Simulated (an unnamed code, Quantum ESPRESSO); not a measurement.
# Band line-up of the CdS/ZnSe(110) superlattice, 5 + 5 layers, a = 5.723 Å, part 5 of 7

Aim: valence and conduction offsets of the CdS/ZnSe(110) superlattice, 5 + 5 layers, a = 5.723 Å from the line-up of mean potentials.

Quantum ESPRESSO 7.5; plane-wave DFT, LDA, GBRV ultrasoft pseudopotentials; cross-check by the unnamed code with PAW datasets.

So far. Step 3 (Self-consistent run of bulk CdS): The run needed 8 iterations to bring the estimated error under 1e-07 Ry.

## 11. SCF with pw.x of the superlattice

The superlattice gives the step of the mean potential between the two crystals; (110) layers are neutral, so no field builds up.

System of this step: CdS/ZnSe(110) superlattice, 5 + 5 layers, a = 5.723 Å. The cell holds 20 atoms: 5 Cd, 5 S, 5 Zn and 5 Se. Cell: a = 5.723 Å, b = 4.047 Å, c = 20.234 Å, α = 90.0°, β = 90.0°, γ = 90.0°. Regions: CdS, 10 atoms (5 Cd and 5 S); ZnSe, 10 atoms (5 Zn and 5 Se). The structure's axis is c.

Contents of ab.in:

```
&control
  prefix = 'ab'
  outdir = './out'
  pseudo_dir = './pseudo'
  calculation = 'scf'
  tprnfor = .true.
/
&system
  ibrav = 0
  nat = 20
  ntyp = 4
  ecutwfc = 40
  ecutrho = 200
  occupations = 'smearing'
  smearing = 'fd'
  degauss = 0.002
/
&electrons
  conv_thr = 1e-07
  mixing_beta = 0.5
  electron_maxstep = 120
/
ATOMIC_SPECIES
  Cd  112.4140  cd_lda_v1.uspp.F.UPF
  S   32.0600  s_lda_v1.4.uspp.F.UPF
  Zn  65.3800  zn_lda_v1.uspp.F.UPF
  Se  78.9710  se_lda_v1.uspp.F.UPF
CELL_PARAMETERS angstrom
  5.72300000000000 0.00000000000000 0.00000000000000
  0.00000000000000 4.04677210870000 0.00000000000000
  0.00000000000000 0.00000000000000 20.23386054370000
ATOMIC_POSITIONS crystal
  Cd  0.000000000000 0.000000000000 0.000000000000
  S   0.250000000000 0.500000000000 0.000000000000
  Cd  0.500000000000 0.500000000000 0.100000000000
  S   0.750000000000 0.000000000000 0.100000000000
  Cd  0.000000000000 0.000000000000 0.200000000000
  S   0.250000000000 0.500000000000 0.200000000000
  Cd  0.500000000000 0.500000000000 0.300000000000
  S   0.750000000000 0.000000000000 0.300000000000
  Cd  0.000000000000 0.000000000000 0.400000000000
  S   0.250000000000 0.500000000000 0.400000000000
  Zn  0.500000000000 0.500000000000 0.500000000000
  Se  0.750000000000 0.000000000000 0.500000000000
  Zn  0.000000000000 0.000000000000 0.600000000000
  Se  0.250000000000 0.500000000000 0.600000000000
  Zn  0.500000000000 0.500000000000 0.700000000000
  Se  0.750000000000 0.000000000000 0.700000000000
  Zn  0.000000000000 0.000000000000 0.800000000000
  Se  0.250000000000 0.500000000000 0.800000000000
  Zn  0.500000000000 0.500000000000 0.900000000000
  Se  0.750000000000 0.000000000000 0.900000000000
K_POINTS automatic
  6 8 1 0 0 0
```

On the command line:

```console
> OMP_NUM_THREADS=1 mpirun -n 4 pw.x -nk 2 -in ab.in > ab.out
```

Log:

```text
[banner, memory and clock lines left out]
Program PWSCF v.7.5 starts

          URL

     Message from routine setup:
     using ibrav=0 with symmetry is DISCOURAGED, use correct ibrav instead

     bravais-lattice index     =            0
     lattice parameter (alat)  =      10.8149  a.u.
     unit-cell volume          =    3162.3348 (a.u.)^3
     number of atoms/cell      =           20
     number of atomic types    =            4
     number of electrons       =       220.00
     number of Kohn-Sham states=          132
     kinetic-energy cutoff     =      40.0000  Ry
     charge density cutoff     =     200.0000  Ry
     scf convergence threshold =      1.0E-07
     mixing beta               =       0.5000
     number of iterations used =            8  plain     mixing
     Exchange-correlation= SLA  PZ   NOGX NOGC
                           (   1   1   0   0   0   0   0)

     celldm(1)=  10.814903  celldm(2)=   0.000000  celldm(3)=   0.000000
     celldm(4)=   0.000000  celldm(5)=   0.000000  celldm(6)=   0.000000

     crystal axes: (cart. coord. in units of alat)
               a(1) = (   1.000000   0.000000   0.000000 )
               a(2) = (   0.000000   0.707107   0.000000 )
               a(3) = (   0.000000   0.000000   3.535534 )

     reciprocal axes: (cart. coord. in units 2 pi/alat)
               b(1) = (  1.000000  0.000000  0.000000 )
               b(2) = (  0.000000  1.414214  0.000000 )
               b(3) = (  0.000000  0.000000  0.282843 )

     PseudoPot. # 1 for Cd read from file:
     ./pseudo/cd_lda_v1.uspp.F.UPF
     Pseudo is Ultrasoft + core correction, Zval = 12.0
     Generated by new atomic code, or converted to UPF format
     Using radial grid of  889 points,  6 beta functions with:
                l(1) =   0
                l(2) =   0
                l(3) =   1
                l(4) =   1
                l(5) =   2
                l(6) =   2
     Q(r) pseudized with  6 coefficients,  rinner =    1.000   1.000   1.000
                                                       1.000   1.000

     PseudoPot. # 2 for S  read from file:
     ./pseudo/s_lda_v1.4.uspp.F.UPF
     Pseudo is Ultrasoft + core correction, Zval =  6.0
     Generated by new atomic code, or converted to UPF format
     Using radial grid of  907 points,  6 beta functions with:
                l(1) =   0
                l(2) =   0
                l(3) =   1
                l(4) =   1
                l(5) =   2
                l(6) =   2
     Q(r) pseudized with  8 coefficients,  rinner =    1.300   1.300   1.300
                                                       1.300   1.300

     PseudoPot. # 3 for Zn read from file:
     ./pseudo/zn_lda_v1.uspp.F.UPF
     Pseudo is Ultrasoft, Zval = 20.0
     Generated by new atomic code, or converted to UPF format
     Using radial grid of  943 points,  6 beta functions with:
                l(1) =   0
                l(2) =   0
                l(3) =   1
                l(4) =   1
                l(5) =   2
                l(6) =   2
     Q(r) pseudized with  8 coefficients,  rinner =    1.100   1.100   1.100
                                                       1.100   1.100

     PseudoPot. # 4 for Se read from file:
     ./pseudo/se_lda_v1.uspp.F.UPF
     Pseudo is Ultrasoft + core correction, Zval =  6.0
     Generated by new atomic code, or converted to UPF format
     Using radial grid of  877 points,  6 beta functions with:
                l(1) =   0
                l(2) =   0
                l(3) =   1
                l(4) =   1
                l(5) =   2
                l(6) =   2
     Q(r) pseudized with  8 coefficients,  rinner =    1.300   1.300   1.300
                                                       1.300   1.300

     atomic species   valence    mass     pseudopotential
     Cd               12.00   112.41400     Cd( 1.00)
     S                 6.00    32.06000     S ( 1.00)
     Zn               20.00    65.38000     Zn( 1.00)
     Se                6.00    78.97100     Se( 1.00)

      2 Sym. Ops. (no inversion) found

   Cartesian axes

     site n.     atom                  positions (alat units)
         1        Cd     tau(   1) = (   0.0000000   0.0000000   0.0000000  )
         2        S      tau(   2) = (   0.2500000   0.3535534   0.0000000  )
         3        Cd     tau(   3) = (   0.5000000   0.3535534   0.3535534  )
         4        S      tau(   4) = (   0.7500000   0.0000000   0.3535534  )
         5        Cd     tau(   5) = (   0.0000000   0.0000000   0.7071068  )
         6        S      tau(   6) = (   0.2500000   0.3535534   0.7071068  )
         7        Cd     tau(   7) = (   0.5000000   0.3535534   1.0606602  )
         8        S      tau(   8) = (   0.7500000   0.0000000   1.0606602  )
         9        Cd     tau(   9) = (   0.0000000   0.0000000   1.4142136  )
        10        S      tau(  10) = (   0.2500000   0.3535534   1.4142136  )
        11        Zn     tau(  11) = (   0.5000000   0.3535534   1.7677670  )
        12        Se     tau(  12) = (   0.7500000   0.0000000   1.7677670  )
        13        Zn     tau(  13) = (   0.0000000   0.0000000   2.1213203  )
        14        Se     tau(  14) = (   0.2500000   0.3535534   2.1213203  )
        15        Zn     tau(  15) = (   0.5000000   0.3535534   2.4748737  )
        16        Se     tau(  16) = (   0.7500000   0.0000000   2.4748737  )
        17        Zn     tau(  17) = (   0.0000000   0.0000000   2.8284271  )
        18        Se     tau(  18) = (   0.2500000   0.3535534   2.8284271  )
        19        Zn     tau(  19) = (   0.5000000   0.3535534   3.1819805  )
        20        Se     tau(  20) = (   0.7500000   0.0000000   3.1819805  )

     number of k points=    20  Fermi-Dirac smearing, width (Ry)=  0.0020
                       cart. coord. in units 2pi/alat
        k(    1) = (   0.0000000   0.0000000   0.0000000), wk =   0.0416667
        k(    2) = (   0.0000000   0.1767767   0.0000000), wk =   0.0833333
        k(    3) = (   0.0000000   0.3535534   0.0000000), wk =   0.0833333
        k(    4) = (   0.0000000   0.5303301   0.0000000), wk =   0.0833333
        k(    5) = (   0.0000000  -0.7071068   0.0000000), wk =   0.0416667
        k(    6) = (   0.1666667   0.0000000   0.0000000), wk =   0.0833333
        k(    7) = (   0.1666667   0.1767767   0.0000000), wk =   0.1666667
        k(    8) = (   0.1666667   0.3535534   0.0000000), wk =   0.1666667
        k(    9) = (   0.1666667   0.5303301   0.0000000), wk =   0.1666667
        k(   10) = (   0.1666667  -0.7071068   0.0000000), wk =   0.0833333
[...]
3.1936   3.2162   4.6200   4.6575   4.6589   4.6767   4.7043   4.7123
     4.7546   4.7550   4.7653   4.8070   4.8151   4.8418   4.9410   4.9458
     4.9697   4.9829   5.0171   5.0181   5.0269   5.0299   8.3429   8.4272
     8.6682   8.7978   9.2486   9.2647   9.2888   9.4703   9.5232   9.5561
    10.0473  10.0963  11.1119  11.2162  11.2394  11.2880  12.0554  12.1402
    12.3342  12.3625  12.3803  12.4277

          k =-0.5000 0.1768 0.0000 ( 13534 PWs)   bands (ev):

  -118.5322-118.5260-118.5253-118.4613-118.4607 -73.1644 -73.1640 -73.1636
   -73.1581 -73.1581 -73.1574 -73.1574 -73.1572 -73.1565 -73.0986 -73.0980
   -73.0974 -73.0967 -73.0859 -73.0852  -6.8326  -6.7853  -6.7326  -6.5978
    -6.5965  -6.4512  -6.4458  -6.3678  -6.3002  -6.2788  -1.9824  -1.9767
    -1.9478  -1.9404  -1.9313  -1.9235  -1.9234  -1.9209  -1.9039  -1.8969
    -1.8188  -1.7195  -1.6968  -1.6503  -1.6171  -1.5855  -1.5835  -1.5151
    -1.5010  -1.4940  -1.4781  -1.4555  -1.4435  -1.2636  -1.2553  -0.6325
    -0.6286  -0.6069  -0.6051  -0.6042  -0.5920  -0.5846  -0.5618  -0.5458
    -0.5267  -0.5155  -0.4553  -0.4253  -0.3676  -0.3629  -0.3616  -0.3455
    -0.3442  -0.3277  -0.3190  -0.3071  -0.2901  -0.2896  -0.2686  -0.2515
     1.1156   1.1229   1.2477   1.2543   2.2928   2.3008   2.3209   2.3637
     2.8742   2.8853   4.0750   4.0863   4.1050   4.1194   4.3217   4.3426
     4.3945   4.3963   4.6535   4.6846   4.6923   4.7823   4.9535   4.9579
     5.0004   5.0052   5.0601   5.0870   5.0980   5.1231   8.9241   8.9875
     9.1660   9.2637   9.4267   9.4901   9.6150   9.7064   9.7348   9.8164
    10.4743  10.5322  11.3217  11.3974  11.4046  11.4592  11.8590  11.8604
    12.0154  12.0428  12.3094  12.3233

          k =-0.5000 0.3536 0.0000 ( 13516 PWs)   bands (ev):

  -118.5322-118.5260-118.5253-118.4613-118.4607 -73.1644 -73.1640 -73.1636
   -73.1581 -73.1581 -73.1574 -73.1574 -73.1572 -73.1565 -73.0986 -73.0979
   -73.0974 -73.0968 -73.0859 -73.0852  -6.7398  -6.6960  -6.6368  -6.5083
    -6.5060  -6.3908  -6.3856  -6.3111  -6.2401  -6.2210  -1.9706  -1.9578
    -1.9270  -1.9165  -1.9053  -1.9045  -1.8878  -1.8813  -1.8578  -1.8535
    -1.7039  -1.6821  -1.6452  -1.6322  -1.6039  -1.5614  -1.5458  -1.5350
    -1.5041  -1.5014  -1.4666  -1.3914  -1.3689  -1.1449  -1.1332  -0.6073
    -0.6040  -0.5991  -0.5925  -0.5748  -0.5702  -0.5665  -0.5397  -0.4970
    -0.4767  -0.4657  -0.4030  -0.4025  -0.3795  -0.3767  -0.3601  -0.3508
    -0.3344  -0.3168  -0.3034  -0.3028  -0.2991  -0.2824  -0.2222  -0.2137
     1.2886   1.2926   1.4263   1.4316   1.8722   1.8848   1.9937   2.0421
     2.1659   2.1766   3.4251   3.4409   3.5235   3.5359   3.6698   3.6835
     3.6862   3.7031   4.5905   4.6008   4.6644   4.6661   4.7521   4.7610
     4.8167   4.9067   5.0452   5.0544   5.1011   5.1105   9.0884   9.1875
     9.6628   9.7679   9.7831   9.8696   9.9346  10.1190  10.1571  10.1765
    11.4569  11.4609  11.5353  11.5672  11.6135  11.6264  11.8885  11.9292
    11.9340  11.9765  12.2802  12.2958

          k =-0.5000 0.5303 0.0000 ( 13502 PWs)   bands (ev):

  -118.5322-118.5260-118.5253-118.4613-118.4607 -73.1644 -73.1640 -73.1637
   -73.1582 -73.1581 -73.1575 -73.1574 -73.1572 -73.1565 -73.0986 -73.0979
   -73.0974 -73.0968 -73.0859 -73.0852  -6.6423  -6.6021  -6.5358  -6.4146
    -6.4112  -6.3294  -6.3252  -6.2542  -6.1797  -6.1633  -1.9538  -1.9483
    -1.9128  -1.9085  -1.8915  -1.8825  -1.8523  -1.8480  -1.7978  -1.7888
    -1.7064  -1.7057  -1.5991  -1.5950  -1.5661  -1.5267  -1.5115  -1.5014
    -1.5008  -1.4920  -1.3256  -1.2690  -1.1664  -0.9993  -0.9728  -0.5983
    -0.5942  -0.5938  -0.5916  -0.5578  -0.5569  -0.5398  -0.5224  -0.3975
    -0.3922  -0.3794  -0.3772  -0.3682  -0.3643  -0.3559  -0.3535  -0.3513
    -0.3151  -0.3048  -0.3003  -0.2900  -0.2371  -0.2257  -0.1573  -0.1515
     1.1624   1.1746   1.2950   1.3115   1.3261   1.4505   1.5006   1.5190
     1.5733   1.5881   2.9990   3.0001   3.0657   3.0749   3.7582   3.7663
     3.7809   3.7989   4.0606   4.0628   4.1452   4.1472   4.8210   4.8359
     4.8770   4.8967   4.9236   4.9390   4.9590   5.0344   8.5585   8.6949
     9.5234   9.6994   9.7615   9.7740  10.4538  10.6081  10.6964  10.7506
    11.4082  11.4211  11.4919  11.5688  11.6959  11.7038  11.7220  11.7250
    12.1453  12.1859  12.4456  12.4491

          k =-0.5000-0.7071 0.0000 ( 13516 PWs)   bands (ev):

  -118.5322-118.5260-118.5253-118.4613-118.4607 -73.1644 -73.1640 -73.1637
   -73.1582 -73.1581 -73.1575 -73.1574 -73.1572 -73.1565 -73.0986 -73.0979
   -73.0975 -73.0968 -73.0859 -73.0852  -6.6004  -6.5617  -6.4923  -6.3745
    -6.3706  -6.3034  -6.3002  -6.2305  -6.1547  -6.1394  -1.9493  -1.9471
    -1.9139  -1.9009  -1.8865  -1.8654  -1.8430  -1.8421  -1.7717  -1.7566
    -1.7160  -1.7139  -1.5884  -1.5739  -1.5668  -1.5215  -1.5120  -1.4982
    -1.4748  -1.4742  -1.2203  -1.1885  -1.0249  -0.9086  -0.8794  -0.5997
    -0.5963  -0.5886  -0.5858  -0.5595  -0.5453  -0.5279  -0.5147  -0.3942
    -0.3805  -0.3676  -0.3635  -0.3572  -0.3563  -0.3401  -0.3287  -0.3258
    -0.3234  -0.2832  -0.2805  -0.1911  -0.1661  -0.1532  -0.1145  -0.1028
     0.8073   0.8278   1.0240   1.0762   1.1133   1.1256   1.3202   1.3674
     1.5117   1.5176   3.0403   3.0498   3.1059   3.1257   3.6883   3.6922
     3.8002   3.8059   3.9281   3.9415   3.9593   3.9889   4.6235   4.6609
     4.6801   4.7215   4.9884   5.0055   5.0617   5.0841   8.3062   8.4619
     9.4574   9.6274   9.7122   9.7333  10.7777  10.9187  10.9856  11.0454
    11.1830  11.2501  11.3134  11.3982  11.5117  11.5243  11.5556  11.6258
    12.3337  12.3940  12.4142  12.5118

     the Fermi energy is     6.3697 ev

!    total energy              =   -3216.07830864 Ry
     estimated scf accuracy    <       0.00000005 Ry
     smearing contrib. (-TS)   =      -0.00000000 Ry
     internal energy E=F+TS    =   -3216.07830864 Ry

     The total energy is F=E-TS. E is the sum of the following terms:
     one-electron contribution =   -2955.67129558 Ry
     hartree contribution      =    1574.67368972 Ry
     xc contribution           =    -591.33266644 Ry
     ewald contribution        =   -1243.74803635 Ry

     convergence has been achieved in  29 iterations

     negative rho (up, down):  9.643E-02 0.000E+00

     Forces acting on atoms (cartesian axes, Ry/au):

     atom    1 type  1   force =     0.01684672    0.00000000    0.02160501
     atom    2 type  2   force =     0.02572411    0.00000000   -0.03153779
     atom    3 type  1   force =     0.00032920    0.00000000   -0.00098824
     atom    4 type  2   force =     0.00089029    0.00000000    0.00141618
     atom    5 type  1   force =    -0.00039948    0.00000000   -0.00018724
     atom    6 type  2   force =     0.00019302    0.00000000   -0.00000073
     atom    7 type  1   force =     0.00034859    0.00000000    0.00071926
     atom    8 type  2   force =     0.00088922    0.00000000   -0.00142567
     atom    9 type  1   force =     0.01687591    0.00000000   -0.02168243
     atom   10 type  2   force =     0.02572710    0.00000000    0.03150401
     atom   11 type  3   force =    -0.01023153    0.00000000   -0.01294946
     atom   12 type  4   force =    -0.03204766    0.00000000    0.04043761
     atom   13 type  3   force =    -0.00034837    0.00000000    0.00099648
     atom   14 type  4   force =    -0.00129102    0.00000000   -0.00140801
     atom   15 type  3   force =     0.00079379    0.00000000    0.00015095
     atom   16 type  4   force =    -0.00030143    0.00000000   -0.00002964
     atom   17 type  3   force =    -0.00034837    0.00000000   -0.00068546
     atom   18 type  4   force =    -0.00128901    0.00000000    0.00134289
     atom   19 type  3   force =    -0.01031283    0.00000000    0.01321873
     atom   20 type  4   force =    -0.03204828    0.00000000   -0.04049647

     Total force =     0.103519     Total SCF correction =     0.001211

     XML data file, charge density, pseudopotentials, collected wavefunctions

```

This step gave:

```
free energy  : -43756.9745 eV
Fermi energy : 6.370 eV
```

The run needed 29 iterations to bring the estimated error under 1e-07 Ry; the largest force on any atom, held or free, is 1.33 eV/Å.

## 12. Potential by pp.x of the superlattice

Contents of ab.pot.in:

```
&inputpp
  prefix = 'ab'
  outdir = './out'
  filplot = 'ab.pot.dat'
  plot_num = 11
/
```

On the command line:

```console
> OMP_NUM_THREADS=1 mpirun -n 4 pp.x -in ab.pot.in > ab.pot.out
```

Log:

```text
[banner, memory and clock lines left out]
Program POST-PROC v.7.5 starts

          URL

     ./out/ab.save/

     IMPORTANT: XC functional enforced from input :
     Exchange-correlation= PZ
                           (   1   1   0   0   0   0   0)
     Any further DFT definition will be discarded
     Please, verify this is what you really want

     Check: negative core charge=   -0.000001

     negative rho (up, down):  9.643E-02 0.000E+00

     Calling punch_plot, plot_num =  11
     Writing data to file  ab.pot.dat
     Message from routine chdens:
     namelist plot not found or invalid, exiting
```

Electrostatic potential energy in the ca plane at fractional y = 0.000, with atoms of Cd and S and Se and Zn within 0.2 Å of it. With pseudopotentials it is smooth inside the atoms' cores, unlike the true potential.

Ten even steps from '0' (-81 eV) to '9' (5 eV), each cell a mean:
```
45799999865446899999754458999998533589999986
66898678986667987689876678865789866798756898
88984115898889861148988898610279999997201689
99972003899999840027999998400068999996000489
99985115899999861148999998610179999997201689
99998778999999987789999999876789999999767899
99999999999999999999999999999999999999999999
99999999999999999999999999999999999999999999
99999999999999999999999999999999999999999999
99999999999999999999999999999999999999999999
99999999999999999999999999999999999999999999
99999999999999999999999999999999999999999999
77899999987778999999977789999999877899999999
45799999975457999999754568999998644689999997
34689999864346899999643358999998533489999986
```
Columns run along c (16.0 Å, from fractional 0.00 to 0.79 of the cell; values clipped at the 3rd and 97th percentile), rows up along a (5.7 Å). Atoms in or near the plane, at fractional coordinates: Cd at (0.00, 0.00), S at (0.10, 0.75), Cd at (0.20, 0.00), S at (0.30, 0.75), Cd at (0.40, 0.00), Se at (0.50, 0.75), Zn at (0.60, 0.00), Se at (0.70, 0.75).

## 13. Macroscopic average of the superlattice

Contents of ab.avg.in:

```
1
ab.pot.dat
1.0
200
3
7.6472909743
```

On the command line:

```console
> OMP_NUM_THREADS=1 average.x < ab.avg.in > ab.avg.out
```

Log:

```text
[banner, memory and clock lines left out]
Program AVERAGE v.7.5 starts

          URL

     Reading header from file  ab.pot.dat
     Reading data from file  ab.pot.dat
     Output written to file avg.dat

[...]
```

This step gave:

```
average.x's running mean in the CdS layers, on the run's own zero                   : 3.142 eV
slope of the running mean in the CdS layers                                         : 7.85e-4 eV/Å
mean potential by an exact Fourier window in the CdS layers, on the run's own zero  : 3.142 eV
average.x's running mean in the ZnSe layers, on the run's own zero                  : 2.916 eV
slope of the running mean in the ZnSe layers                                        : -5.69e-4 eV/Å
mean potential by an exact Fourier window in the ZnSe layers, on the run's own zero : 2.917 eV
```

Electrostatic potential energy of an electron; zero at the Fermi level; window 4.0468 Å. Table of potential energy, running mean by z:

| z (Å) | potential energy, running mean (eV) |
| --- | --- |
| 0 | -3.29 |
| 1 | -3.23 |
| 2 | -3.23 |
| 3 | -3.23 |
| 4 | -3.23 |
| 5 | -3.23 |
| 6 | -3.23 |
| 7 | -3.23 |
| 8 | -3.27 |
| 9 | -3.35 |
| 10 | -3.37 |
| 11 | -3.46 |
| 12 | -3.45 |
| 13 | -3.45 |
| 14 | -3.45 |
| 15 | -3.45 |
| 16 | -3.45 |
| 17 | -3.46 |
| 18 | -3.44 |
| 19 | -3.33 |
| 20 | -3.34 |

[end of part 5 of 7]

[Logs are printed without paths, hosts, clocks, repeated set-up lines and the standing remarks that a program may print on its own settings, such as how far it seeks lower states.]

[Hosts, paths, dates, database ids (printed as entryN), source tags and the programs' standing remarks are cut or masked in the printed files.]

[Maps of the electrostatic potential energy from the unnamed code leave out the sawtooth potential of an applied field or a dipole correction, so their vacuum need not be flat; planar profiles and work functions include it.]
